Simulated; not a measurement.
# The 1T-VO2 monolayer between two gates, part 2 of 3

Wanted: Fermi level and gate voltage of the 1T-VO2 monolayer as it is charged.

Plane-wave DFT, PBE-D3(BJ), built-in PAW.

So far. Step 2 (Relaxation): The lattice constant a goes from 2.965 to 2.869 Å.

## 3. Gated layer, added electrons 0

The slab is cut off from its images along the normal. A charged sheet stands for each gate, the layer takes the opposite charge, and a barrier ahead of the sheet keeps electrons from leaking to it. The uncharged case sets the zero; a dense mesh is needed because few carriers fill a small part of the zone.

The cell differs from the one that the last finished run ended in (c 35.582 → 34.305 Å).

Input file input.yaml:

```yaml
crystal:
  lattice:
    - [2.8689718357, 0.0, 0.0]
    - [-1.4344859179, 2.4846024925, 0.0]
    - [0.0, 0.0, 34.3054741104]
  atoms:
    - { symbol: O, position: [0.6666666667, 0.3333333333, 0.4707703484], spin: -0.01 }
    - { symbol: V, position: [0.0, 0.0, 0.5], spin: 0.78 }
    - { symbol: O, position: [0.3333333333, 0.6666666667, 0.5292296516], spin: -0.01 }
  periodic: [true, true, false]
  symmetry: { detect: true }
magnetization:
  spin_polarized: true
kpoints:
  mp_grid: { grid: [54, 54, 1] }
  band_path:
    path: [[0, 0, 0], [0.5, 0, 0], [0.33333333, 0.33333333, 0], [0, 0, 0]]
    npoints: 16
hamiltonian:
  xc: pbe
  dispersion: d3bj
scf:
  occupations: { method: fermi_dirac, width: 0.02585 }
  convergence: { dr2_threshold: 1.0e-10 }
output:
  forces: true
  eigenvalues: true
  dos: { projected: true, e_range: [-3, 3], de: 0.01 }
  write_potential: true
  write_density: true
  volumetric_format: npy
  elf: true
external_charges:
  - { charge: 0, barrier: 10, axis: 3, height: 21.655, sigma: 0.25 }
  - { charge: 0, barrier: 10, axis: 3, height: 12.65, sigma: 0.25 }
```

Command:

```console
$ dft run input.yaml --threads 4 --pin off --max-ram 6144MiB --backend cpu --events-out ev --progress --plain --runs-dir out
```

Numbers of over 12 decimals in the logs are rounded to 6 here.

What it wrote:

```text
[...]
Crystal: 3 atoms, lattice volume = 244.538 Å³
Basis set: ecut = 420 eV, 4807 PW (Γ), exchange–correlation on 40×40×480 points (8 copies of the dense FFT grid, shifted against one another)
Bands: 17, of which v1, the nominal top of the filled ones, is band 13 counted from 1 (12 counted from 0)
Symmetry: 6 space group operations
k-points: 271 of 2916 (time reversal used)
[...]
Starting moments: Σ|m| = 0.8 μB on 3 of 3 sites
[...]
SCF iter   1: F=—  HF=-4043.768970 eV  |F-HF|=—  |Δ(HF+E_count)|=         —  Δρ=2.55e-2 (↑2.41e-2 ↓2.55e-2)  dr2=5.81e0  dr2_m=5.64e-2  M=0.999 μB ∫|m|=1.003 μB  β_m=0.30  ethr=3.10e-3  ⟨swp⟩=18.8  Hψ=100189  notcnv=0
[...]
SCF iter  11: F=-4049.330826 eV  HF=-4049.330826 eV  |F-HF|=9.55e-12  |Δ(HF+E_count)|=  2.53e-10  Δρ=7.34e-8 (↑7.34e-8 ↓6.72e-8)  dr2=2.94e-11  dr2_m=5.31e-13  M=1.000 μB ∫|m|=1.089 μB  ethr=1.00e-12  ⟨swp⟩=12.8  Hψ=82624  notcnv=0
SCF 1 converged in 11 iterations: F = -4049.330826 eV  dr2 = 2.94e-11
[...]
NSCF: frozen V_eff on 49 k-points
SCF converged after 11 iterations
Magnetization: 1.0000 μB (13.0000 up, 12.0000 down)
Absolute magnetization: 1.0898 μB (∫|ρ↑−ρ↓|, with the PAW one-centre terms)
[...]
Per-site moments (μB) at R_I (Å): [(-0.010487, 0.798712), (0.780347, 0.798712), (-0.010487, 0.798712)]
Free energy (F): -4049.330826 eV
[...]
Internal energy: -4049.326722 eV  (E = F + TS)
E sigma→0 (E₀):  -4049.328774 eV
Entropy (-TS):   -0.004104 eV (-1.368 meV/atom)
Fermi energy:    -6.534815 eV
[...]
--- Forces (eV/Å), atoms and charges each counted from 1 ---
  atom   1  O      0.00000000     0.00000000     0.00182469
  atom   2  V     -0.00000000    -0.00000000    -0.00000227
  atom   3  O     -0.00000000    -0.00000000    -0.00182325
  external charge   1     0.00000000     0.00000000     0.00048092
  external charge   2     0.00000000     0.00000000    -0.00048013
  max |Σ_I F_I| component, the external charges' with the atoms': 4.79e-8 eV/Å
--- Band table (eV; the first three rows and the last of 542) ---
  k-point 0 ↑: bands = [... 9 lower, -9.3801, -8.7700, -8.7700, -7.2155, -7.2155, -5.4347, -2.7146, -2.7146]
  k-point 1 ↑: bands = [... 9 lower, -9.3712, -8.7971, -8.7847, -7.2038, -7.2010, -5.4350, -2.7262, -2.7165]
  k-point 2 ↑: bands = [... 9 lower, -9.3459, -8.8752, -8.8272, -7.1717, -7.1594, -5.4358, -2.7605, -2.7225]
  k-point 270 ↓: bands = [... 9 lower, -10.3414, -10.3414, -10.0029, -5.5260, -4.9355, -4.9355, -2.6350, -2.6350]
```

Elapsed: 1.7 min, on 4 threads of Arm Neoverse V1, shared host; peak memory 2 GiB.

The column dr2 measures how far the density is from self-consistency, as an energy; F and HF (Harris–Foulkes) agree once it is small.

This step gave:

```yaml
energy_at_zero_smearing: -4049.3288 eV
site_moments: -0.01049, 0.7803, -0.01049 μB
potential_beyond_the_upper_barrier_and_gate_less_the_barrier_from_the_fermi_level: 6.535 eV
```

Running mean over a fixed 2.7 Å (it still follows the layers) of the planar mean; beyond a gate it holds the 10 eV model barrier. Electron's electrostatic potential energy less the Fermi level against z:

```
z (Å)  electron's electrostatic potential energy less the Fermi level (eV)
    4                                                                 16.5
    5                                                                 16.5
    6                                                                 16.5
    7                                                                 16.5
    8                                                                 16.5
    9                                                                 16.5
   10                                                                 16.5
   11                                                                 16.5
   12                                                                 13.9
   13                                                                 10.2
   14                                                                 6.77
   15                                                                 2.91
   16                                                                -4.14
   17                                                                -9.96
   18                                                                -6.27
   19                                                                0.838
   20                                                                 6.08
   21                                                                 9.11
   22                                                                 12.8
   23                                                                 16.1
   24                                                                 16.5
   25                                                                 16.5
   26                                                                 16.5
   27                                                                 16.5
   28                                                                 16.5
   29                                                                 16.5
   30                                                                 16.5
   31                                                                 16.5
```

The density of states has structure finer than the step of the table below, so its rows give means over 0.2 eV, whole bins alone (the curve runs from -3 to 2 eV). Peaks (eV: height): total -2.23: 5.44, -0.20: 5.40, 0.37: 5.20, 0.68: 16.4, 1.01: 5.46, 1.38: 10.7, 1.61: 3.91; up -2.25: 2.77, -0.20: 5.40, 0.37: 5.20, 0.68: 14.5; down -2.95: 2.23, -2.23: 3.25, 0.74: 3.87, 1.01: 4.26, 1.38: 10.7, 1.61: 3.91, 1.77: 3.63.

The density of states by energy, zero at the Fermi level; means over each step; values in states/eV a cell:

```
energy (eV)  total      up   down
       -2.8   2.17    1.01   1.16
       -2.6   1.62   0.781  0.842
       -2.4   2.32    1.12   1.20
       -2.2   1.94   0.893   1.05
       -2.0      0       0      0
       -1.8      0       0      0
       -1.6      0       0      0
       -1.4      0       0      0
       -1.2      0       0      0
       -1.0      0       0      0
       -0.8      0       0      0
       -0.6  0.219   0.219      0
       -0.4  0.816   0.816      0
       -0.2   2.99    2.99      0
        0.0   1.79    1.79      0
        0.2  0.627   0.627      0
        0.4   3.20    3.07  0.130
        0.6   3.53    2.51   1.02
        0.8   4.11    1.88   2.24
        1.0   3.69    1.30   2.39
        1.2  0.924  0.0474  0.876
        1.4   2.99       0   2.99
        1.6   1.85       0   1.85
        1.8   1.85       0   1.85
```

Projected DOS per atom over height of the atomic layer and energy from the Fermi level. Layers: O V O from below.

Ten even steps from '0' (0.00 states/eV) to '9' (3.96 states/eV), each cell a mean:
```
030
040
060
020
060
191
040
040
020
050
010
000
000
000
000
000
000
000
202
202
202
303
```
Columns: height of the atomic layer (Å) from 16.1 to 18.2; rows upwards: energy from the Fermi level (eV) from -2.98 to 1.97.

Projected DOS per atom, spin up over height of the atomic layer and energy from the Fermi level. Layers: O V O from below.

Ten even steps from '0' (0.00 states/eV) to '9' (2.33 states/eV), each cell a mean:
```
000
000
000
000
030
191
050
070
040
191
030
000
000
000
000
000
000
000
202
202
101
202
```
Columns: height of the atomic layer (Å) from 16.1 to 18.2; rows upwards: energy from the Fermi level (eV) from -2.98 to 1.97.

Projected DOS per atom, spin down over height of the atomic layer and energy from the Fermi level. Layers: O V O from below.

Ten even steps from '_' (0.00 states/eV) to '@' (2.47 states/eV), each cell a mean:
```
__==__
__**__
__@@__
__--__
__##__
__**__
__..__
______
______
______
______
______
______
______
______
______
______
______
::__::
::__::
..__..
::__::
```
Columns: height of the atomic layer (Å) from 16.1 to 18.2; rows upwards: energy from the Fermi level (eV) from -2.98 to 1.97.

Deep bands are left out, so band numbers here count from the lowest band kept and differ from the log's. The electronic bands at the labelled points (eV, zero at the Fermi level; # counts the bands kept):

```
  point  up #6  up #7  up #8  up #9  down #6  down #7  down #8  down #9
      Γ  -2.24  -0.68  -0.68   1.10    -2.26     0.43     0.43     2.18
halfway  -2.25  -0.21   0.28   0.96    -2.24     0.73     1.25     2.02
      M  -2.99  -0.40   0.28   0.68    -2.96     0.61     1.36     1.77
halfway  -3.13  -0.21   0.44   0.69    -3.07     0.91     1.43     1.67
      K  -3.50  -0.27   0.70   0.70    -3.47     1.01     1.60     1.60
halfway  -2.27   0.02   0.37   0.84    -2.25     1.07     1.19     1.93
      Γ  -2.24  -0.68  -0.68   1.10    -2.26     0.43     0.43     2.18
```

Spin density in the ca plane at fractional y = 0.000, with atoms of V within 0.2 Å of it.

Ten even steps from '0' (0.0 e/Å³) to '9' (1.1 e/Å³), each cell a mean:
```
00000000000000000000013663100000000000000000
00000000000000000000000110000000000000000000
00000000000000000000000000000000000000000000
00000000000000000000000000000000000000000000
00000000000000000000000000000000000000000000
00000000000000000000000000000000000000000000
00000000000000000000002431000000000000000000
00000000000000000000015994100000000000000000
```
Columns run along c (16.0 Å, from fractional 0.25 to 0.72 of the cell), rows up along a (2.9 Å). Atoms in or near the plane, at fractional coordinates: V at (0.50, 0.00).

ELF in the ca plane at fractional y = 0.000, with atoms of V within 0.2 Å of it. It is the smooth field of the valence electrons, not physical close to the nuclei.

Values, 5 rows by 16 columns, each cell a mean:
```
0.00 0.00 0.00 0.00 0.00 0.00 0.02 0.12 0.65 0.30 0.05 0.00 0.00 0.00 0.00 0.00
0.00 0.00 0.00 0.00 0.00 0.00 0.13 0.47 0.20 0.38 0.30 0.02 0.00 0.00 0.00 0.00
0.00 0.00 0.00 0.00 0.00 0.01 0.21 0.66 0.27 0.58 0.43 0.03 0.00 0.00 0.00 0.00
0.00 0.00 0.00 0.00 0.00 0.00 0.08 0.31 0.30 0.28 0.19 0.01 0.00 0.00 0.00 0.00
0.00 0.00 0.00 0.00 0.00 0.00 0.01 0.12 0.71 0.36 0.03 0.00 0.00 0.00 0.00 0.00
```
Columns run along c (16.0 Å, from fractional 0.25 to 0.72 of the cell), rows up along a (2.9 Å). Atoms in or near the plane, at fractional coordinates: V at (0.50, 0.00).

Valence density in the ca plane at fractional y = 0.000, with atoms of V within 0.2 Å of it. It is the smooth field of the valence electrons, not physical close to the nuclei.

Ten steps, logarithmic in the rise over the least value, from '0' (0 e/Å³) to '9' (14 e/Å³), each cell a mean:
```
00000000000000000000137997310000000000000000
00000000000000000001124664210000000000000000
00000000000000000001233333321000000000000000
00000000000000000002333223331000000000000000
00000000000000000001333223321000000000000000
00000000000000000001223443221000000000000000
00000000000000000000136886210000000000000000
00000000000000000000138997310000000000000000
```
Columns run along c (16.0 Å, from fractional 0.25 to 0.72 of the cell), rows up along a (2.9 Å). Atoms in or near the plane, at fractional coordinates: V at (0.50, 0.00).

There is no gap.

## 4. Gated layer, added electrons 0.5×10¹³ per cm²

input.yaml, the sections that differ from step 3:

```yaml
total_charge: -0.003564
kpoints:
  mp_grid: { grid: [54, 54, 1] }
output:
  forces: true
  eigenvalues: true
  write_potential: true
  write_density: true
  volumetric_format: npy
external_charges:
  - { charge: 0, barrier: 10, axis: 3, height: 21.655, sigma: 0.25 }
  - { charge: 0.001782, axis: 3, height: 23.155, sigma: 0.5 }
  - { charge: 0, barrier: 10, axis: 3, height: 12.65, sigma: 0.25 }
  - { charge: 0.001782, axis: 3, height: 11.15, sigma: 0.5 }
# crystal, magnetization, hamiltonian, scf: as in step 3
```

What it wrote:

```text
[...]
Crystal: 3 atoms, lattice volume = 244.538 Å³
Basis set: ecut = 420 eV, 4807 PW (Γ), exchange–correlation on 40×40×480 points (8 copies of the dense FFT grid, shifted against one another)
Bands: 17, of which v1, the nominal top of the filled ones, is band 13 counted from 1 (12 counted from 0)
Symmetry: 6 space group operations
k-points: 271 of 2916 (time reversal used)
[...]
Starting moments: Σ|m| = 0.8 μB on 3 of 3 sites
[...]
SCF iter   1: F=—  HF=-4043.776861 eV  |F-HF|=—  |Δ(HF+E_count)|=         —  Δρ=2.56e-2 (↑2.41e-2 ↓2.56e-2)  dr2=5.81e0  dr2_m=5.74e-2  M=1.003 μB ∫|m|=1.007 μB  β_m=0.30  ethr=3.10e-3  ⟨swp⟩=18.6  Hψ=100580  notcnv=0
[...]
SCF iter  11: F=-4049.353779 eV  HF=-4049.353779 eV  |F-HF|=4.37e-11  |Δ(HF+E_count)|=  2.16e-10  Δρ=8.09e-8 (↑8.09e-8 ↓6.92e-8)  dr2=3.29e-11  dr2_m=8.59e-13  M=1.004 μB ∫|m|=1.092 μB  ethr=1.00e-12  ⟨swp⟩=12.7  Hψ=82699  notcnv=0
SCF 1 converged in 11 iterations: F = -4049.353779 eV  dr2 = 3.29e-11
[...]
SCF converged after 11 iterations
Magnetization: 1.0036 μB (13.0036 up, 12.0000 down)
Absolute magnetization: 1.0931 μB (∫|ρ↑−ρ↓|, with the PAW one-centre terms)
[...]
Per-site moments (μB) at R_I (Å): [(-0.010320, 0.798712), (0.782653, 0.798712), (-0.010320, 0.798712)]
Free energy (F): -4049.353779 eV
[...]
Internal energy: -4049.349704 eV  (E = F + TS)
E sigma→0 (E₀):  -4049.351741 eV
Entropy (-TS):   -0.004075 eV (-1.358 meV/atom)
Fermi energy:    -6.333428 eV
[...]
--- Forces (eV/Å), atoms and charges each counted from 1 ---
  atom   1  O      0.00000000     0.00000000    -0.00805063
  atom   2  V      0.00000000     0.00000000     0.00000294
  atom   3  O     -0.00000000    -0.00000000     0.00804774
  external charge   1     0.00000000     0.00000000     0.00049549
  external charge   2     0.00000000     0.00000000    -0.00004022
  external charge   3     0.00000000     0.00000000    -0.00049468
  external charge   4     0.00000000     0.00000000     0.00004022
  max |Σ_I F_I| component, the external charges' with the atoms': 8.62e-7 eV/Å
--- Band table (eV; the first three rows and the last of 542) ---
  k-point 0 ↑: bands = [... 9 lower, -9.1869, -8.5723, -8.5723, -7.0150, -7.0150, -5.2364, -2.5143, -2.5143]
  k-point 1 ↑: bands = [... 9 lower, -9.1780, -8.5995, -8.5871, -7.0033, -7.0005, -5.2366, -2.5259, -2.5162]
  k-point 2 ↑: bands = [... 9 lower, -9.1526, -8.6776, -8.6295, -6.9713, -6.9590, -5.2374, -2.5603, -2.5222]
  k-point 270 ↓: bands = [... 9 lower, -10.1447, -10.1447, -9.8059, -5.3223, -4.7326, -4.7326, -2.4329, -2.4329]
```

Run time: 1.8 min. Hardware: 4 threads; peak memory 2 GiB.

This step gave:

```
energy at zero smearing                                                             : -4049.3517 eV
total moment                                                                        : 1.004 μB
site moments                                                                        : -0.01032, 0.7827, -0.01032 μB
potential beyond the upper barrier and gate, less the barrier, from the Fermi level : 6.333 eV
```

Against the uncharged case this takes +0.20 V.

## 5. Gated layer, added electrons -0.5×10¹³ per cm²

input.yaml, as its differences from that of step 4:

```diff
@@ -13,3 +13,3 @@
   spin_polarized: true
-total_charge: -0.003564
+total_charge: 0.003564
 kpoints:
@@ -30,4 +30,4 @@
   - { charge: 0, barrier: 10, axis: 3, height: 21.655, sigma: 0.25 }
-  - { charge: 0.001782, axis: 3, height: 23.155, sigma: 0.5 }
+  - { charge: -0.001782, axis: 3, height: 23.155, sigma: 0.5 }
   - { charge: 0, barrier: 10, axis: 3, height: 12.65, sigma: 0.25 }
-  - { charge: 0.001782, axis: 3, height: 11.15, sigma: 0.5 }
+  - { charge: -0.001782, axis: 3, height: 11.15, sigma: 0.5 }
```

What it wrote:

```text
[...]
Crystal: 3 atoms, lattice volume = 244.538 Å³
Basis set: ecut = 420 eV, 4807 PW (Γ), exchange–correlation on 40×40×480 points (8 copies of the dense FFT grid, shifted against one another)
Bands: 17, of which v1, the nominal top of the filled ones, is band 12 counted from 1 (11 counted from 0)
Symmetry: 6 space group operations
k-points: 271 of 2916 (time reversal used)
[...]
k-point 0 ↑: bands = [... 8 lower, -12.6482, -9.5734, -8.9677, -8.9677, -7.4161, -7.4161, -5.6332, -2.9149, ... 1 higher]
  k-point 1 ↑: bands = [... 8 lower, -12.6445, -9.5645, -8.9949, -8.9825, -7.4044, -7.4016, -5.6334, -2.9265, ... 1 higher]
  k-point 2 ↑: bands = [... 8 lower, -12.6334, -9.5393, -9.0730, -9.0250, -7.3722, -7.3600, -5.6343, -2.9607, ... 1 higher]
  k-point 270 ↓: bands = [... 8 lower, -11.8265, -10.5382, -10.5382, -10.2000, -5.7297, -5.1386, -5.1386, -2.8372, ... 1 higher]
[key lines of the parts left out:]
SCF converged after 11 iterations
Magnetization: 0.9964 μB (12.9964 up, 12.0000 down)
Free energy (F): -4049.307200 eV
Fermi energy:    -6.736282 eV
```

Elapsed: 98 s, on 4 threads; peak memory 2 GiB; 6.4 min of CPU time.

Against the uncharged case this takes -0.20 V.

## 6. Gated layer, added electrons 2×10¹³ per cm²

input.yaml, as its differences from that of step 5:

```diff
@@ -13,3 +13,3 @@
   spin_polarized: true
-total_charge: 0.003564
+total_charge: -0.014256
 kpoints:
@@ -30,4 +30,4 @@
   - { charge: 0, barrier: 10, axis: 3, height: 21.655, sigma: 0.25 }
-  - { charge: -0.001782, axis: 3, height: 23.155, sigma: 0.5 }
+  - { charge: 0.007128, axis: 3, height: 23.155, sigma: 0.5 }
   - { charge: 0, barrier: 10, axis: 3, height: 12.65, sigma: 0.25 }
-  - { charge: -0.001782, axis: 3, height: 11.15, sigma: 0.5 }
+  - { charge: 0.007128, axis: 3, height: 11.15, sigma: 0.5 }
```

What it wrote:

```text
[...]
Crystal: 3 atoms, lattice volume = 244.538 Å³
Basis set: ecut = 420 eV, 4807 PW (Γ), exchange–correlation on 40×40×480 points (8 copies of the dense FFT grid, shifted against one another)
Bands: 17, of which v1, the nominal top of the filled ones, is band 13 counted from 1 (12 counted from 0)
Symmetry: 6 space group operations
k-points: 271 of 2916 (time reversal used)
[...]
--- Band table (eV; the first three rows and the last of 542) ---
  k-point 0 ↑: bands = [... 9 lower, -8.6080, -7.9800, -7.9800, -6.4140, -6.4140, -4.6419, -1.9140, -1.9140]
  k-point 1 ↑: bands = [... 9 lower, -8.5990, -8.0072, -7.9947, -6.4024, -6.3996, -4.6422, -1.9258, -1.9159]
  k-point 2 ↑: bands = [... 9 lower, -8.5733, -8.0852, -8.0370, -6.3706, -6.3583, -4.6430, -1.9605, -1.9219]
  k-point 270 ↓: bands = [... 9 lower, -9.5553, -9.5553, -9.2156, -4.7118, -4.1242, -4.1242, -1.8271, -1.8271]
[key lines of the parts left out:]
SCF converged after 11 iterations
Magnetization: 1.0143 μB (13.0143 up, 12.0000 down)
Free energy (F): -4049.418608 eV
Fermi energy:    -5.729756 eV
```

Wall time 97 s (4 threads); peak memory 2 GiB.

Against the uncharged case this takes +0.81 V.

(Part 2 of 3 ends here.)

[Logs are printed without paths, hosts, clocks, repeated set-up lines and the standing remarks that a program may print on its own settings, such as how far it seeks lower states.]

[Hosts, paths, dates, database ids (printed as entryN), source tags and the programs' standing remarks are cut or masked in the printed files.]

[Maps of the electrostatic potential energy from the program leave out the sawtooth potential of an applied field or a dipole correction, so their vacuum need not be flat; planar profiles and work functions include it.]

[The density of states shown here was stored with 400 of the rows of the run's finer table, so its peaks can read low, often by over a quarter, or be missed, and its means over a window can be off by a tenth or more.]
